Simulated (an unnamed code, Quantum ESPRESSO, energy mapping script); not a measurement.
# LiVS2 in the alpha-NaFeO2 structure: J from the energies of magnetic orders

Aim: the exchange couplings of LiVS2 in the alpha-NaFeO2 structure from the energies of a few collinear orders, and the ordering temperature that they give.

Calculated with Quantum ESPRESSO 7.5; PBE with U = 3.2 eV on V d, ortho-atomic projectors; plane waves, U on orthogonalised atomic orbitals unless named otherwise, collinear spin, no spin–orbit coupling.

## Step 1: Set-up

It takes space group R-3m (No. 166, trigonal). The conventional cell has a = 3.482 Å, b = 3.482 Å, c = 17.330 Å, α = 90.00°, β = 90.00°, γ = 120.00°. Nearest to Li lie 6 S at 2.52 Å. V has 6 S at 2.43 Å nearest. Nearest to S lie 3 V at 2.43 Å and 3 Li at 2.52 Å. alpha-NaFeO2 prototype, lattice guessed from radii. Farther neighbours and most contacts between anions are not listed.

This cell was built for the study (alpha-NaFeO2 prototype, lattice guessed from radii), not taken from an experiment; the compound need not form in this structure.

The cell was relaxed beforehand in the unnamed code under PBEsol with U = 3.36 eV on V d, ortho-atomic projectors, D3(BJ) dispersion, from parallel moments.

The U corrects the self-interaction that lets semilocal functionals spread d and f electrons too far. Its value here is typed, not computed. These runs use Quantum ESPRESSO.

## Step 2: Probe run

One run in the crystal's own cell, under PBE with U = 2.56 eV on V d, ortho-atomic projectors, Quantum ESPRESSO with GBRV potentials, shows which elements keep a moment. Transition or f elements with 0.3 μB or more enter the spin model; moments induced on other atoms do not.

pw.in reads:

```
&control
  calculation = 'scf'
  prefix = 'pw'
  outdir = './tmp/'
  pseudo_dir = './pseudo/'
  verbosity = 'low'
/
&system
  ibrav = 0
  nat = 4
  ntyp = 3
  ecutwfc = 45
  ecutrho = 360
  nbnd = 23
  occupations = 'smearing'
  smearing = 'fd'
  degauss = 0.00367493
  nspin = 2
  starting_magnetization(1) = 0.1538
/
&electrons
  conv_thr = 1.0e-08
  electron_maxstep = 120
  mixing_beta = 0.3
  mixing_mode = 'plain'
/
ATOMIC_SPECIES
  V 50.9415 V.upf
  Li 6.9400 Li.upf
  S 32.0600 S.upf
CELL_PARAMETERS angstrom
  1.74083464 1.00505494 5.77683241
  -1.74083464 1.00505494 5.77683241
  0.00000000 -2.01015910 5.77682384
ATOMIC_POSITIONS crystal
  V 0.50000000 0.50000000 0.50000000
  Li 0.00000000 0.00000000 0.00000000
  S 0.24586224 0.24586224 0.24586224
  S 0.75413776 0.75413776 0.75413776
K_POINTS automatic
  8 8 8 0 0 0
HUBBARD {ortho-atomic}
U V-3d 2.56
```

Command:

```bash
> OMP_NUM_THREADS=1 mpirun -n 8 pw.x -nk 8 -in pw.in > pw.out
```

What it wrote:

```text
Program PWSCF v.7.5 starts
[...]
unit-cell volume          =     409.2529 (a.u.)^3
     number of atoms/cell      =            4
[...]
number of electrons       =        28.00
     number of Kohn-Sham states=           23
     kinetic-energy cutoff     =      45.0000  Ry
     charge density cutoff     =     360.0000  Ry
     scf convergence threshold =      1.0E-08
[...]
Exchange-correlation=  SLA  PW   PBX  PBC
[...]
Hubbard projectors: ortho-atomic
     Hubbard parameters of DFT+U (Dudarev formulation) in eV:
[...]
atomic species   magnetization
[...]
4 Sym. Ops., with inversion, found
[...]
number of k points=   150  Fermi-Dirac smearing, width (Ry)=  0.0037
[...]
Number of occupied Hubbard levels =    3.0000
     Atomic wfc used for Hubbard projectors are orthogonalized
[...]
iteration #  1     ecut=    45.00 Ry     beta= 0.30
[...]
Number of occupied Hubbard levels =    2.6686
[...]
total energy              =    -207.52587024 Ry
     estimated scf accuracy    <       1.24991078 Ry
     total magnetization       =     1.88 Bohr mag/cell
     absolute magnetization    =     1.98 Bohr mag/cell
     iteration #  2     ecut=    45.00 Ry     beta= 0.30
[...]
total energy              =    -207.69645754 Ry
     estimated scf accuracy    <       1.32129560 Ry
     total magnetization       =     2.38 Bohr mag/cell
     absolute magnetization    =     3.02 Bohr mag/cell
     iteration #  3     ecut=    45.00 Ry     beta= 0.30
[...]
total energy              =    -207.88482271 Ry
     estimated scf accuracy    <       0.08388745 Ry
     total magnetization       =     2.00 Bohr mag/cell
     absolute magnetization    =     2.24 Bohr mag/cell
[...]
total energy              =    -207.90317323 Ry
     estimated scf accuracy    <       0.00030030 Ry
     total magnetization       =     2.00 Bohr mag/cell
     absolute magnetization    =     2.66 Bohr mag/cell
     iteration # 71     ecut=    45.00 Ry     beta= 0.30
[...]
total energy              =    -207.90201172 Ry
     estimated scf accuracy    <       0.00033517 Ry
     total magnetization       =     2.00 Bohr mag/cell
     absolute magnetization    =     2.66 Bohr mag/cell
     iteration # 72     ecut=    45.00 Ry     beta= 0.30
```

Elapsed: 7.2 min, on 8 MPI ranks of Arm Neoverse V2, shared host; peak memory 1.7 GiB.

The run was stopped unfinished when the time set aside for it ran out, so what it printed is not taken as a result.

## Step 3: Parallel start in cell A (8 atoms)

Each cell gets its own parallel run on the same mesh, so that most of the mesh error cancels in the differences.

The potential files are GBRV's for PBE; pw.x takes the functional from them. The tables below number the atoms in the order of the source structure, while pw.in lists the atoms with a U first.

pw.in reads:

```
&control
  calculation = 'scf'
  prefix = 'pw'
  outdir = './tmp/'
  pseudo_dir = './pseudo/'
  verbosity = 'low'
/
&system
  ibrav = 0
  nat = 8
  ntyp = 3
  ecutwfc = 45
  ecutrho = 360
  nbnd = 42
  occupations = 'smearing'
  smearing = 'fd'
  degauss = 0.00367493
  nspin = 2
  starting_magnetization(1) = 0.1538
/
&electrons
  conv_thr = 2.0e-08
  electron_maxstep = 120
  mixing_beta = 0.3
  mixing_mode = 'plain'
/
ATOMIC_SPECIES
  V 50.9415 V.upf
  Li 6.9400 Li.upf
  S 32.0600 S.upf
CELL_PARAMETERS angstrom
  -3.48166928 0.00000000 0.00000000
  0.00000000 6.03042809 0.00001713
  1.74083464 -1.00505494 -5.77683241
ATOMIC_POSITIONS crystal
  V 0.25000000 0.75000000 0.50000000
  V 0.75000000 0.25000000 0.50000000
  Li 0.00000000 0.00000000 0.00000000
  Li 0.50000000 0.50000000 0.00000000
  S 0.63120664 0.87706888 0.26241329
  S 0.13120664 0.37706888 0.26241329
  S 0.86879336 0.62293112 0.73758671
  S 0.36879336 0.12293112 0.73758671
K_POINTS automatic
  7 4 7 0 0 0
HUBBARD {ortho-atomic}
U V-3d 3.2
```

What it wrote:

```text
[banner, memory and clock lines left out]
Program PWSCF v.7.5 starts
[...]
unit-cell volume          =     818.5059 (a.u.)^3
     number of atoms/cell      =            8
[...]
number of electrons       =        56.00
     number of Kohn-Sham states=           42
     kinetic-energy cutoff     =      45.0000  Ry
     charge density cutoff     =     360.0000  Ry
     scf convergence threshold =      2.0E-08
[...]
Exchange-correlation=  SLA  PW   PBX  PBC
[...]
Hubbard projectors: ortho-atomic
     Hubbard parameters of DFT+U (Dudarev formulation) in eV:
[...]
atomic species   magnetization
[...]
4 Sym. Ops., with inversion, found
[...]
number of k points=    60  Fermi-Dirac smearing, width (Ry)=  0.0037
[...]
Number of occupied Hubbard levels =    6.0000
     Atomic wfc used for Hubbard projectors are orthogonalized
[...]
iteration #  1     ecut=    45.00 Ry     beta= 0.30
[...]
Number of occupied Hubbard levels =    5.3803
[...]
total energy              =    -415.04410079 Ry
     estimated scf accuracy    <       2.35827599 Ry
     total magnetization       =     3.93 Bohr mag/cell
     absolute magnetization    =     4.17 Bohr mag/cell
     iteration #  2     ecut=    45.00 Ry     beta= 0.30
[...]
total energy              =    -415.42022036 Ry
     estimated scf accuracy    <       1.94011460 Ry
     total magnetization       =     4.70 Bohr mag/cell
     absolute magnetization    =     6.21 Bohr mag/cell
     iteration #  3     ecut=    45.00 Ry     beta= 0.30
[...]
total energy              =    -415.69482630 Ry
     estimated scf accuracy    <       0.13642571 Ry
     total magnetization       =     4.00 Bohr mag/cell
     absolute magnetization    =     4.65 Bohr mag/cell
[...]
iteration # 98     ecut=    45.00 Ry     beta= 0.30
[...]
iteration # 99     ecut=    45.00 Ry     beta= 0.30
[...]
iteration #100     ecut=    45.00 Ry     beta= 0.30
[...]
iteration #101     ecut=    45.00 Ry     beta= 0.30
[...]
iteration #102     ecut=    45.00 Ry     beta= 0.30
[...]
iteration #119     ecut=    45.00 Ry     beta= 0.30
[...]
total energy              =    -415.73510528 Ry
     estimated scf accuracy    <       0.00006462 Ry
     total magnetization       =     4.00 Bohr mag/cell
     absolute magnetization    =     5.63 Bohr mag/cell
     iteration #120     ecut=    45.00 Ry     beta= 0.30
[...]
total energy              =    -415.73415485 Ry
     estimated scf accuracy    <       0.00005282 Ry
     total magnetization       =     4.00 Bohr mag/cell
     absolute magnetization    =     5.63 Bohr mag/cell
     End of self-consistent calculation
     convergence NOT achieved after 120 iterations: stopping
```

Run time: 8.3 min. Hardware: 8 MPI ranks; peak memory 1.6 GiB.

The run stopped without converging, so none of its numbers is a property of the system.

## Step 4: Run 2 (parallel; cell B, 12 atoms)

A new cell needs its own zero of energy.

pw.in reads:

```
&control
  calculation = 'scf'
  prefix = 'pw'
  outdir = './tmp/'
  pseudo_dir = './pseudo/'
  verbosity = 'low'
/
&system
  ibrav = 0
  nat = 12
  ntyp = 3
  ecutwfc = 45
  ecutrho = 360
  nbnd = 62
  occupations = 'smearing'
  smearing = 'fd'
  degauss = 0.00367493
  nspin = 2
  starting_magnetization(1) = 0.1538
/
&electrons
  conv_thr = 3.0e-08
  electron_maxstep = 120
  mixing_beta = 0.3
  mixing_mode = 'plain'
/
ATOMIC_SPECIES
  V 50.9415 V.upf
  Li 6.9400 Li.upf
  S 32.0600 S.upf
CELL_PARAMETERS angstrom
  1.74083464 -3.01521404 -0.00000856
  -1.74083464 -1.00505494 -5.77683241
  6.96333856 6.03042809 0.00001713
ATOMIC_POSITIONS crystal
  V 0.83333333 0.50000000 0.66666667
  V 0.50000000 0.50000000 0.00000000
  V 0.16666667 0.50000000 0.33333333
  Li 0.00000000 0.00000000 0.00000000
  Li 0.66666667 0.00000000 0.33333333
  Li 0.33333333 0.00000000 0.66666667
  S 0.91804592 0.26241329 0.83609184
  S 0.58471259 0.26241329 0.16942518
  S 0.25137925 0.26241329 0.50275851
  S 0.74862075 0.73758671 0.49724149
  S 0.41528741 0.73758671 0.83057483
  S 0.08195408 0.73758671 0.16390816
K_POINTS automatic
  7 4 7 0 0 0
HUBBARD {ortho-atomic}
U V-3d 3.2
```

What it wrote:

```text
Program PWSCF v.7.5 starts
[...]
unit-cell volume          =    1227.7588 (a.u.)^3
     number of atoms/cell      =           12
[...]
number of electrons       =        84.00
     number of Kohn-Sham states=           62
     kinetic-energy cutoff     =      45.0000  Ry
     charge density cutoff     =     360.0000  Ry
     scf convergence threshold =      3.0E-08
[...]
Exchange-correlation=  SLA  PW   PBX  PBC
[...]
Hubbard projectors: ortho-atomic
     Hubbard parameters of DFT+U (Dudarev formulation) in eV:
[...]
atomic species   magnetization
[...]
2 Sym. Ops., with inversion, found
[...]
number of k points=    99  Fermi-Dirac smearing, width (Ry)=  0.0037
[...]
Number of occupied Hubbard levels =    9.0000
     Atomic wfc used for Hubbard projectors are orthogonalized
[...]
iteration #  1     ecut=    45.00 Ry     beta= 0.30
[...]
Number of occupied Hubbard levels =    8.0777
[...]
total energy              =    -622.57021913 Ry
     estimated scf accuracy    <       3.52555467 Ry
     total magnetization       =     5.89 Bohr mag/cell
     absolute magnetization    =     6.25 Bohr mag/cell
     iteration #  2     ecut=    45.00 Ry     beta= 0.30
[...]
total energy              =    -623.13573441 Ry
     estimated scf accuracy    <       2.86958376 Ry
     total magnetization       =     7.10 Bohr mag/cell
     absolute magnetization    =     9.31 Bohr mag/cell
     iteration #  3     ecut=    45.00 Ry     beta= 0.30
[...]
total energy              =    -623.54226984 Ry
     estimated scf accuracy    <       0.20241274 Ry
     total magnetization       =     6.00 Bohr mag/cell
     absolute magnetization    =     6.98 Bohr mag/cell
[...]
total energy              =    -623.60253565 Ry
     estimated scf accuracy    <       0.00010824 Ry
     total magnetization       =     6.00 Bohr mag/cell
     absolute magnetization    =     8.45 Bohr mag/cell
     iteration # 45     ecut=    45.00 Ry     beta= 0.30
[...]
total energy              =    -623.60253918 Ry
     estimated scf accuracy    <       0.00011777 Ry
     total magnetization       =     6.00 Bohr mag/cell
     absolute magnetization    =     8.45 Bohr mag/cell
     iteration # 46     ecut=    45.00 Ry     beta= 0.30
```

The job ended after 13 min (8 MPI ranks; peak memory 3.1 GiB).

The run was stopped unfinished when the time set aside for it ran out, so what it printed is not taken as a result.

## Step 5: Run 3 (parallel; cell C, 8 atoms)

A new cell needs its own zero of energy.

pw.in reads:

```
&control
  calculation = 'scf'
  prefix = 'pw'
  outdir = './tmp/'
  pseudo_dir = './pseudo/'
  verbosity = 'low'
/
&system
  ibrav = 0
  nat = 8
  ntyp = 3
  ecutwfc = 45
  ecutrho = 360
  nbnd = 42
  occupations = 'smearing'
  smearing = 'fd'
  degauss = 0.00367493
  nspin = 2
  starting_magnetization(1) = 0.1538
/
&electrons
  conv_thr = 2.0e-08
  electron_maxstep = 120
  mixing_beta = 0.3
  mixing_mode = 'plain'
/
ATOMIC_SPECIES
  V 50.9415 V.upf
  Li 6.9400 Li.upf
  S 32.0600 S.upf
CELL_PARAMETERS angstrom
  1.74083464 -3.01521404 -0.00000856
  3.48166928 0.00000000 0.00000000
  1.74083464 -1.00510416 11.55365625
ATOMIC_POSITIONS crystal
  V 0.75000000 0.75000000 0.75000000
  V 0.25000000 0.25000000 0.25000000
  Li 0.00000000 0.00000000 0.00000000
  Li 0.50000000 0.50000000 0.50000000
  S 0.87706888 0.87706888 0.36879336
  S 0.37706888 0.37706888 0.86879336
  S 0.62293112 0.62293112 0.13120664
  S 0.12293112 0.12293112 0.63120665
K_POINTS automatic
  8 8 8 0 0 0
HUBBARD {ortho-atomic}
U V-3d 3.2
```

What it wrote:

```text
Program PWSCF v.7.5 starts
[...]
unit-cell volume          =     818.5059 (a.u.)^3
     number of atoms/cell      =            8
[...]
number of electrons       =        56.00
     number of Kohn-Sham states=           42
     kinetic-energy cutoff     =      45.0000  Ry
     charge density cutoff     =     360.0000  Ry
     scf convergence threshold =      2.0E-08
[...]
Exchange-correlation=  SLA  PW   PBX  PBC
[...]
total energy              =    -415.76164016 Ry
     estimated scf accuracy    <       0.07333269 Ry
     total magnetization       =     4.00 Bohr mag/cell
     absolute magnetization    =     4.94 Bohr mag/cell
     iteration # 63     ecut=    45.00 Ry     beta= 0.30
[...]
total energy              =    -415.62638339 Ry
     estimated scf accuracy    <       0.07341432 Ry
     total magnetization       =     4.00 Bohr mag/cell
     absolute magnetization    =     4.96 Bohr mag/cell
     iteration # 64     ecut=    45.00 Ry     beta= 0.30
```

Wall time 13 min (8 MPI ranks); peak memory 2.2 GiB.

The run was stopped unfinished when the time set aside for it ran out, so what it printed is not taken as a result.

## Step 6: Parallel start in cell D (8 atoms)

A new cell needs its own zero of energy.

pw.in reads:

```
&control
  calculation = 'scf'
  prefix = 'pw'
  outdir = './tmp/'
  pseudo_dir = './pseudo/'
  verbosity = 'low'
/
&system
  ibrav = 0
  nat = 8
  ntyp = 3
  ecutwfc = 45
  ecutrho = 360
  nbnd = 42
  occupations = 'smearing'
  smearing = 'fd'
  degauss = 0.00367493
  nspin = 2
  starting_magnetization(1) = 0.1538
/
&electrons
  conv_thr = 2.0e-08
  electron_maxstep = 120
  mixing_beta = 0.3
  mixing_mode = 'plain'
/
ATOMIC_SPECIES
  V 50.9415 V.upf
  Li 6.9400 Li.upf
  S 32.0600 S.upf
CELL_PARAMETERS angstrom
  -1.74083464 3.01521404 0.00000856
  -5.22250392 -3.01521404 -0.00000856
  1.74083464 1.00505494 5.77683241
ATOMIC_POSITIONS crystal
  V 0.50000000 0.00000000 0.50000000
  V 0.00000000 0.50000000 0.50000000
  Li 0.50000000 0.50000000 0.00000000
  Li 0.00000000 0.00000000 0.00000000
  S 0.50000000 0.74586224 0.73758671
  S 0.00000000 0.24586224 0.73758671
  S 0.50000000 0.25413776 0.26241329
  S 0.00000000 0.75413776 0.26241329
K_POINTS automatic
  7 4 4 0 0 0
HUBBARD {ortho-atomic}
U V-3d 3.2
```

What it wrote:

```text
[banner, memory and clock lines left out]
Program PWSCF v.7.5 starts
[...]
unit-cell volume          =     818.5059 (a.u.)^3
     number of atoms/cell      =            8
[...]
number of electrons       =        56.00
     number of Kohn-Sham states=           42
     kinetic-energy cutoff     =      45.0000  Ry
     charge density cutoff     =     360.0000  Ry
     scf convergence threshold =      2.0E-08
[...]
estimated scf accuracy    <       0.00012487 Ry
     total magnetization       =     4.00 Bohr mag/cell
     absolute magnetization    =     5.63 Bohr mag/cell
     iteration #120     ecut=    45.00 Ry     beta= 0.30
[...]
total energy              =    -415.73520620 Ry
     estimated scf accuracy    <       0.00010764 Ry
     total magnetization       =     4.00 Bohr mag/cell
     absolute magnetization    =     5.64 Bohr mag/cell
     End of self-consistent calculation
     convergence NOT achieved after 120 iterations: stopping
```

It took 8.5 min on 8 MPI ranks; peak memory 1.6 GiB.

No converged result was reached; the numbers in the log don't describe the system.

## Step 7: Mapping onto a Heisenberg model

Each energy difference is a sum of couplings weighted by the pairs that the order reverses. A few near shells are fitted to the differences by least squares. Energies are those extrapolated to zero occupation width, not the free energies F.

No pair of orders in one cell converged with its signs kept, so no coupling can be fitted.

## Step 8: What came out

```json
{
 "couplings": "not obtained"
}
```

The runs did not converge or finish, so there are no energies to compare.

[Logs and program files are shortened in this print: banners, set-up blocks, solver, clock and traceback lines can be left out without a mark of their own.]

[Logs are printed without paths, hosts, clocks, repeated set-up lines and the standing remarks that a program may print on its own settings, such as how far it seeks lower states.]

[Hosts, paths, dates, database ids (printed as entryN), source tags and the programs' standing remarks are cut or masked in the printed files.]

[Where a cell is said to come from a database of computed structures, the database is the Materials Project.]
